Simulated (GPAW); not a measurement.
```cif
data_in10ge
_symmetry_space_group_name_H-M 'P 1'
_symmetry_Int_Tables_number 1
_cell_length_a 9.0000
_cell_length_b 9.0000
_cell_length_c 31.8086
_cell_angle_alpha 90.000
_cell_angle_beta 90.000
_cell_angle_gamma 90.000
_cell_volume 2576.50
loop_
_atom_site_label
_atom_site_type_symbol
_atom_site_fract_x
_atom_site_fract_y
_atom_site_fract_z
_atom_site_occupancy
In1 In 0.50000 0.50000 0.04637 1
In2 In 0.50000 0.50000 0.13911 1
In3 In 0.50000 0.50000 0.23186 1
In4 In 0.50000 0.50000 0.32460 1
In5 In 0.50000 0.50000 0.41734 1
Ge6 Ge 0.50000 0.50000 0.50000 1
In7 In 0.50000 0.50000 0.58266 1
In8 In 0.50000 0.50000 0.67540 1
In9 In 0.50000 0.50000 0.76814 1
In10 In 0.50000 0.50000 0.86089 1
In11 In 0.50000 0.50000 0.95363 1
_calc_subject 'An In chain with one Ge atom in line: transmission at several levels'
_calc_method 'GPAW LCAO, PAW setups; Landauer transmission from Green's functions with principal layers (ASE), zero bias (and 1 further level or step)'
_calc_program 'GPAW 26.7.0'
_calc_settings_of_one_run 'DZP basis, PBE, grid spacing 0.2 Å, smearing width 0.1 eV, energies (-2, 2, 0.05) eV, broadening 0.0001 eV, 1×1×3 SCF mesh, 13 k-points along the leads, period 8.85 Å, temperature 77 K, bias (0.1, 0.2, 0.5, 1, 1.5, 2) V'
_calc_cost '6 runs, 4.5 min in all on 1 thread of Arm Neoverse N1, shared host (the runs of this entry)'
_calc_notes 'The geometry was built from estimated bond lengths and not relaxed, so the numbers describe this model structure. Spin-orbit coupling is left out, which matters for the heavy atoms here. The currents use the zero-bias T(E) throughout, which holds only while the bias is small against the distance to the nearest feature.'
_calc_conductance '2.11 G₀'
_calc_transmission_at_the_fermi_level_mean_of_the_spins '2.11'
_calc_thermopower 'about 0 (under 1.5 μV/K)'
```

[Logs are printed without paths, hosts, clocks, repeated set-up lines and the standing remarks that a program may print on its own settings, such as how far it seeks lower states.]

[Hosts, paths, dates, database ids (printed as entryN), source tags and the programs' standing remarks are cut or masked in the printed files.]
